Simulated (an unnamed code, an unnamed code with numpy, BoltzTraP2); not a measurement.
# Strain and the band edges of RbAgI2 (invented, CuAu-ordered zincblende type)

What does a small strain do to the gap and valleys of RbAgI2 (invented, CuAu-ordered zincblende type)? The cell was relaxed beforehand at this level; its volume lies 0.1 % under that of the starting entry.

Main program and level: unnamed code; DFT PBE, scalar-relativistic, plane waves, PAW.

This is a report of a sequence of runs, with most program output left out.

**1. Set-up**

Symmetry: P-4m2, No. 115, tetragonal system. The conventional cell has a = 5.123 Å, b = 5.123 Å, c = 7.713 Å, α = 90.00°, β = 90.00°, γ = 90.00°. Rb has 4 I at 3.55 Å nearest. Nearest to Ag lie 4 I at 2.92 Å. Nearest to I lie 2 Ag at 2.92 Å and 2 Rb at 3.55 Å. Farther neighbours and most contacts between anions are not listed.

As a file:

```cif
data_structure
_symmetry_space_group_name_H-M 'P-4m2'
_symmetry_Int_Tables_number 115
_cell_length_a 5.1232
_cell_length_b 5.1232
_cell_length_c 7.7131
_cell_angle_alpha 90.000
_cell_angle_beta 90.000
_cell_angle_gamma 90.000
_cell_volume 202.44
loop_
_atom_site_label
_atom_site_type_symbol
_atom_site_symmetry_multiplicity
_atom_site_Wyckoff_symbol
_atom_site_fract_x
_atom_site_fract_y
_atom_site_fract_z
_atom_site_occupancy
Rb1 Rb 1 a 0.00000 0.00000 0.00000 1
Ag1 Ag 1 c 0.50000 0.50000 0.50000 1
I1 I 2 g 0.00000 0.50000 0.31908 1
```

**2. Tighter thresholds**

The runs that follow take small differences, which need a base closer to rest than an ordinary relaxation gives.

input.yaml

```yaml
crystal:
  lattice:
    - [5.1231730453, 0.0, 0.0]
    - [0.0, 5.1231730453, 0.0]
    - [0.0, 0.0, 7.7130947545]
  atoms:
    - { symbol: Rb, position: [0.0, 0.0, 0.0] }
    - { symbol: Ag, position: [0.5, 0.5, 0.5] }
    - { symbol: I, position: [0.0, 0.5, 0.3190830798] }
    - { symbol: I, position: [0.5, 0.0, 0.6809169202] }
kpoints:
  mp_grid: { grid: [6, 6, 4] }
hamiltonian:
  xc: pbe
scf:
  occupations: { method: fixed }
output:
  forces: true
  stress: true
  eigenvalues: true
relax:
  adjacent_minimum: "off"
  f_tol: 0.001
  max_steps: 60
  cell: { stress_tol: 0.01 }
```

Command:

```console
dft run input.yaml --threads 2 --pin off --max-ram 5120MiB --backend cpu --events-out ev --progress --plain --runs-dir out
```

The job ended after 7.6 s (2 threads of AMD EPYC 9R45, shared host; peak memory 0.6 GiB; 15 s of CPU time).

Little changed from the start: no atom moved by 0.005 Å and no cell edge by 0.1 %.

Numbers from this step:

* free energy: -25886.9751 eV
* pressure: -9.52e-4 GPa
* energy per atom: -6471.7438 eV
* volume per atom: 50.61 Å³
* VBM k: 0.1667, 0.1667, 0
* CBM k: 0, 0, 0
* gap on the ground-state mesh: 2.192 eV
* direct gap on the ground-state mesh: 2.268 eV

**3. Effective masses**

Central differences along 13 directions give the curvature at each extremum. Two step lengths are used, which the caption names.

input.yaml, the sections that differ from step 2:

```yaml
scf:
  occupations: { method: gaussian, width: 0.01 }
  n_extra_bands: 10
output:
  eigenvalues: true
  eigenstates:
    kpoints:
      - [0.0, 0.0, 0.0]
      - [0.006523027, 0.0, 0.0]
      - [0.0, 0.006523027, 0.0]
      - [0.0, 0.0, 0.009820617]
      - [0.004612476, 0.004612476, 0.0]
      - [0.004612476, -0.004612476, 0.0]
      - [0.004612476, 0.0, 0.006944225]
      - [0.004612476, 0.0, -0.006944225]
      [... 151 more points cut here ...]
checkpoint:
  read: start.run
  write: ck
  compress: false
  write_wavefunctions: false
  write_every: 100000
# crystal, kpoints, hamiltonian: as in step 2
# relax: removed
```

Wall time 21 s (2 threads); peak memory 0.92 GiB; 42 s of CPU time.

This step gave:

```yaml
gap: 2.171 eV
least_direct_gap_at_the_extrema: 2.268 eV
```

Principal masses from central differences at 0.008 and 0.03 1/Å; none where several bands meet, where no mass tensor could be fitted or where the gap at the point is too small for a parabola. Band extrema:

```
      band     point      k1      k2    k3  valleys in the zone  degeneracy  E - E_VBM (eV)  direct gap there (eV)  m1 (m_e)  m2 (m_e)  m3 (m_e)  DOS mass of one valley (m_e)  conductivity mass (m_e)  non-parabolicity (1/eV)
conduction         Γ       0       0     0                    1           1           2.171                  2.268       0.3       0.3     0.405                         0.331                    0.328                        -
   valence  Γ-M 0.23  0.1168  0.1168     0                    4           1               0                   2.63      1.36      1.39      3.03                          1.79                     1.68                        -
   valence         Z       0       0  -0.5                    1           2         -0.0488                  3.007         -         -         -                             -                        -                        -
```

The refined gap is 2.171 eV, 21 meV under the value on the ground-state mesh, which misses an extremum. Spin–orbit coupling is left out, and with these heavy atoms it can move the edges and change the masses.

**4. Strained cell: uniform, +0.5 %**

Uniform scaling of the cell gives the volume potentials and the stiffness against it.

The cell differs from the one that the last finished run ended in (a 5.123 → 5.149 Å, b 5.123 → 5.149 Å, c 7.713 → 7.752 Å).

input.yaml

```yaml
crystal:
  lattice:
    - [5.1487889105, 0.0, 0.0]
    - [0.0, 5.1487889105, 0.0]
    - [0.0, 0.0, 7.7516602283]
  atoms:
    - { symbol: Rb, position: [0.0, 0.0, 0.0] }
    - { symbol: Ag, position: [0.5, 0.5, 0.5] }
    - { symbol: I, position: [0.0, 0.5, 0.3190830798] }
    - { symbol: I, position: [0.5, 0.0, 0.6809169202] }
kpoints:
  mp_grid: { grid: [4, 4, 4] }
hamiltonian:
  xc: pbe
scf:
  occupations: { method: gaussian, width: 0.01 }
  n_extra_bands: 7
output:
  forces: true
  stress: true
  eigenvalues: true
  eigenstates:
    kpoints:
      - [0.0, 0.0, 0.0]
      - [-0.11679355, -0.11679355, 0.0]
      - [-0.11679355, 0.11679355, 0.0]
  write_potential: true
  volumetric_format: npy
relax:
  adjacent_minimum: "off"
  f_tol: 0.002
  max_steps: 30
```

It took 7 s on 2 threads; peak memory 0.55 GiB.

No atom moved by 0.005 Å in the relaxation.

A gap read on the k-mesh alone can miss the band edges.

From the run's Fermi level; bands 1 to 31 are filled. Levels at the listed points:

```
     k1       k2  k3  band 29 (eV)  band 30 (eV)  band 31 (eV)  band 32 (eV)  band 33 (eV)  band 34 (eV)
      0        0   0         -1.17        -1.151        -1.151         1.106         3.009         3.656
-0.1168  -0.1168   0         -1.38        -1.357        -1.056         1.558           3.3         3.765
-0.1168   0.1168   0         -1.38        -1.357        -1.056         1.558           3.3         3.765
```

The pressure is -0.18 GPa.

**5. Strained cell: uniform, -0.5 %**

The opposite sign, so that central differences cancel the even orders.

The cell differs from the one that the last finished run ended in (a 5.149 → 5.098 Å, b 5.149 → 5.098 Å, c 7.752 → 7.675 Å).

input.yaml, as its differences from that of step 4:

```diff
@@ -2,5 +2,5 @@
   lattice:
-    - [5.1487889105, 0.0, 0.0]
-    - [0.0, 5.1487889105, 0.0]
-    - [0.0, 0.0, 7.7516602283]
+    - [5.0975571801, 0.0, 0.0]
+    - [0.0, 5.0975571801, 0.0]
+    - [0.0, 0.0, 7.6745292807]
   atoms:
```

Wall time 6.7 s (2 threads); peak memory 0.55 GiB.

No atom moved by 0.005 Å in the relaxation.

From the run's Fermi level; bands 1 to 31 are filled. Levels at the listed points:

```
     k1       k2  k3  band 29 (eV)  band 30 (eV)  band 31 (eV)  band 32 (eV)  band 33 (eV)  band 34 (eV)
      0        0   0        -1.177        -1.164        -1.164         1.113          2.95         3.692
-0.1168  -0.1168   0        -1.403        -1.378        -1.066         1.578         3.256         3.823
-0.1168   0.1168   0        -1.403        -1.378        -1.066         1.578         3.256         3.823
```

The pressure is 0.21 GPa.

**6. Strained cell: along x, +0.5 %**

A stretch along x gives the potentials and stresses for that axis.

The cell differs from the one that the last finished run ended in (a 5.098 → 5.149 Å, b 5.098 → 5.123 Å, c 7.675 → 7.713 Å).

input.yaml, as its differences from that of step 5:

```diff
@@ -2,5 +2,5 @@
   lattice:
-    - [5.0975571801, 0.0, 0.0]
-    - [0.0, 5.0975571801, 0.0]
-    - [0.0, 0.0, 7.6745292807]
+    - [5.1487889105, 0.0, 0.0]
+    - [0.0, 5.1231730453, 0.0]
+    - [0.0, 0.0, 7.7130947545]
   atoms:
```

It took 9.9 s on 2 threads; peak memory 0.59 GiB; 19 s of CPU time.

Relaxation path:

```
step  energy less that of the first step (eV)  largest force component (eV/Å)
   1                                   0.0000                          0.0169
   2                                  -0.0001                          0.0077
   3                                  -0.0001                          0.0014
```

The run keeps the 4 symmetry operations that it works with, so distortions that break them were not tested.

The relaxed structure:

```xyz
4
Lattice="5.1488 0.0000 0.0000 0.0000 5.1232 0.0000 0.0000 0.0000 7.7131" Properties=species:S:1:pos:R:3 pbc="T T T"
Rb    0.0000    0.0000   -0.0030
Ag    2.5744    2.5616    3.8535
I     0.0000    2.5616    2.4673
I     2.5744    0.0000    5.2518
```

From the run's Fermi level; bands 1 to 31 are filled. Levels at the listed points:

```
     k1       k2  k3  band 29 (eV)  band 30 (eV)  band 31 (eV)  band 32 (eV)  band 33 (eV)  band 34 (eV)
      0        0   0        -1.174        -1.164        -1.152         1.106         2.988         3.663
-0.1168  -0.1168   0        -1.392        -1.366        -1.059         1.562         3.283         3.781
-0.1168   0.1168   0        -1.392        -1.366        -1.059         1.562         3.283         3.781
```

First to last step the energy falls by 0.000 eV; the largest move, 0.006 Å, is that of I3.

**7. Strained cell: along x, -0.5 %**

The cell differs from the one that the last finished run ended in (a 5.149 → 5.098 Å).

input.yaml, as its differences from that of step 6:

```diff
@@ -2,3 +2,3 @@
   lattice:
-    - [5.1487889105, 0.0, 0.0]
+    - [5.0975571801, 0.0, 0.0]
     - [0.0, 5.1231730453, 0.0]
```

It took 9.9 s on 2 threads; peak memory 0.59 GiB; 19 s of CPU time.

Step by step:

```
step  energy less that of the first step (eV)  largest force component (eV/Å)
   1                                   0.0000                          0.0176
   2                                  -0.0001                          0.0078
   3                                  -0.0001                          0.0012
```

Forces are held to the 4 operations that the run works with; a distortion that breaks them can't arise in this run.

The relaxed structure:

```cif
data_structure
_symmetry_space_group_name_H-M 'P 1'
_symmetry_Int_Tables_number 1
_cell_length_a 5.0976
_cell_length_b 5.1232
_cell_length_c 7.7131
_cell_angle_alpha 90.000
_cell_angle_beta 90.000
_cell_angle_gamma 90.000
_cell_volume 201.43
loop_
_atom_site_label
_atom_site_type_symbol
_atom_site_fract_x
_atom_site_fract_y
_atom_site_fract_z
_atom_site_occupancy
Rb1 Rb 0.00000 0.00000 0.00040 1
Ag2 Ag 0.50000 0.50000 0.50043 1
I3 I 0.00000 0.50000 0.31828 1
I4 I 0.50000 0.00000 0.68089 1
```

From the run's Fermi level; bands 1 to 31 are filled. Levels at the listed points:

```
     k1       k2  k3  band 29 (eV)  band 30 (eV)  band 31 (eV)  band 32 (eV)  band 33 (eV)  band 34 (eV)
      0        0   0        -1.179        -1.168        -1.156         1.107         2.965         3.682
-0.1168  -0.1168   0        -1.399        -1.372        -1.068         1.568         3.268         3.802
-0.1168   0.1168   0        -1.399        -1.372        -1.068         1.568         3.268         3.802
```

**8. Strained cell: along z, +0.5 %**

A stretch along z gives the potentials and stresses for that axis.

The cell differs from the one that the last finished run ended in (a 5.098 → 5.123 Å, c 7.713 → 7.752 Å).

input.yaml, as its differences from that of step 7:

```diff
@@ -2,5 +2,5 @@
   lattice:
-    - [5.0975571801, 0.0, 0.0]
+    - [5.1231730453, 0.0, 0.0]
     - [0.0, 5.1231730453, 0.0]
-    - [0.0, 0.0, 7.7130947545]
+    - [0.0, 0.0, 7.7516602283]
   atoms:
```

Wall time 5.1 s (2 threads); peak memory 0.56 GiB.

From the run's Fermi level; bands 1 to 31 are filled. Levels at the listed points:

```
     k1       k2  k3  band 29 (eV)  band 30 (eV)  band 31 (eV)  band 32 (eV)  band 33 (eV)  band 34 (eV)
      0        0   0        -1.174        -1.154        -1.154         1.107         2.986         3.674
-0.1168  -0.1168   0        -1.387        -1.363        -1.064         1.564         3.284         3.784
-0.1168   0.1168   0        -1.387        -1.363        -1.064         1.564         3.284         3.784
```

**9. Strained cell: along z, -0.5 %**

The cell differs from the one that the last finished run ended in (c 7.752 → 7.675 Å).

input.yaml, as its differences from that of step 8:

```diff
@@ -4,3 +4,3 @@
     - [0.0, 5.1231730453, 0.0]
-    - [0.0, 0.0, 7.7516602283]
+    - [0.0, 0.0, 7.6745292807]
   atoms:
```

Run time: 5.2 s. Hardware: 2 threads; peak memory 0.55 GiB; 10 s of CPU time.

From the run's Fermi level; bands 1 to 31 are filled. Levels at the listed points:

```
     k1       k2  k3  band 29 (eV)  band 30 (eV)  band 31 (eV)  band 32 (eV)  band 33 (eV)  band 34 (eV)
      0        0   0        -1.173        -1.161        -1.161         1.112         2.973         3.675
-0.1168  -0.1168   0        -1.396        -1.372        -1.058         1.572         3.272         3.804
-0.1168   0.1168   0        -1.396        -1.372        -1.058         1.572         3.272         3.804
```

**10. Deformation potentials**

Levels of different cells share no zero. Differences between bands need none; single edges are taken against the potential at the nuclei and a deep semicore band.

This step: DFT PBE, scalar-relativistic, plane waves, PAW (unnamed code with numpy post-processing).

Numbers from this step:

```yaml
modulus_for_uniform_scaling_voigt: 13.2 GPa
conduction_volume_potential: -2.319 eV, from the deepest semicore band
valence_volume_potential: -1.729 eV, from the deepest semicore band
longitudinal_constants: 18.3, 18.3, 17.3 GPa, along x, y and z of the run's Cartesian frame, ions relaxed
effective_acoustic_potentials: 2.31, 1.97 eV, electrons and holes, as the scattering model takes them: the volume part, with a shear part where a uniaxial potential or b and d were obtained; below cubic symmetry the r.m.s. over the strain directions that were run, each counted once
bulk_modulus: 12.9 GPa
volume_deformation_potential_of_the_gap: -0.591 eV, dE_gap/dlnV
pressure_coefficient_of_the_gap: 68.8 meV/GPa
```

Central differences at +-0.005; hydro per unit volume strain; mean over a degenerate set; potential at the nuclei: smooth potential under a Gaussian of 0.2 Å, mean over atoms; neither reference gives absolute potentials. Deformation, by row:

```
strain        band     point  kx (Å⁻¹)  ky (Å⁻¹)  kz (Å⁻¹)  dE/d(strain), from the electrostatic potential at the nuclei (eV)  the same from the deepest semicore band (eV)  lowest branch less the mean (eV)  highest branch less the mean (eV)
 hydro  conduction         Γ         0         0         0                                                              -1.39                                        -2.319                                 -                                  -
 hydro     valence  Γ-M 0.23    -0.143    -0.143         0                                                             -0.799                                        -1.729                                 -                                  -
    xx  conduction         Γ         0         0         0                                                             -1.754                                        -2.262                                 -                                  -
    xx     valence  Γ-M 0.23    -0.143    -0.143         0                                                             -0.721                                        -1.229                                 -                                  -
    zz  conduction         Γ         0         0         0                                                             -0.584                                        -2.366                                 -                                  -
    zz     valence  Γ-M 0.23    -0.143    -0.143         0                                                             -0.724                                        -2.506                                 -                                  -
```

One per cent more volume, by uniform scaling, moves the gap of 2.17 eV by -6 meV.

**11. What came out**

| Item | Value |
| --- | --- |
| modulus for uniform scaling (Voigt) | 13.2 GPa |
| conduction volume potential | -2.319 eV, from the deepest semicore band |
| valence volume potential | -1.729 eV, from the deepest semicore band |
| longitudinal constants | 18.3, 18.3, 17.3 GPa, along x, y and z of the run's Cartesian frame, ions relaxed |
| effective acoustic potentials | 2.31, 1.97 eV, electrons and holes, as the scattering model takes them: the volume part, with a shear part where a uniaxial potential or b and d were obtained; below cubic symmetry the r.m.s. over the strain directions that were run, each counted once |
| bulk modulus | 12.9 GPa |
| volume deformation potential of the gap | -0.591 eV, dE_gap/dlnV |
| pressure coefficient of the gap | 68.8 meV/GPa |

What this shows: The gap changes by -0.59 eV per unit of uniform volume strain, and by 69 meV per GPa of hydrostatic pressure. Uniform shrinking of the cell opens the gap. Pressure strains the axes unevenly, so the pressure coefficient follows from the strain along each axis and is not the volume potential over the bulk modulus. Differences between bands need no reference. Shifts of a single edge depend on the reference, and neither one used here is absolute. Spin–orbit coupling is left out, which can shift and split bands of the heavier elements. The structure was built on a prototype and is not known to exist; its stability against other structures was not tested. Below cubic symmetry pressure strains the axes unequally, so the pressure coefficient is built from the potentials along the axes and differs from −a/B.

[Launcher and loader lines and one remark on files are left out of these logs.]

[Logs are printed without paths, hosts, clocks, repeated set-up lines and the standing remarks that a program may print on its own settings, such as how far it seeks lower states.]

[Hosts, paths, dates, database ids (printed as entryN), source tags and the programs' standing remarks are cut or masked in the printed files.]
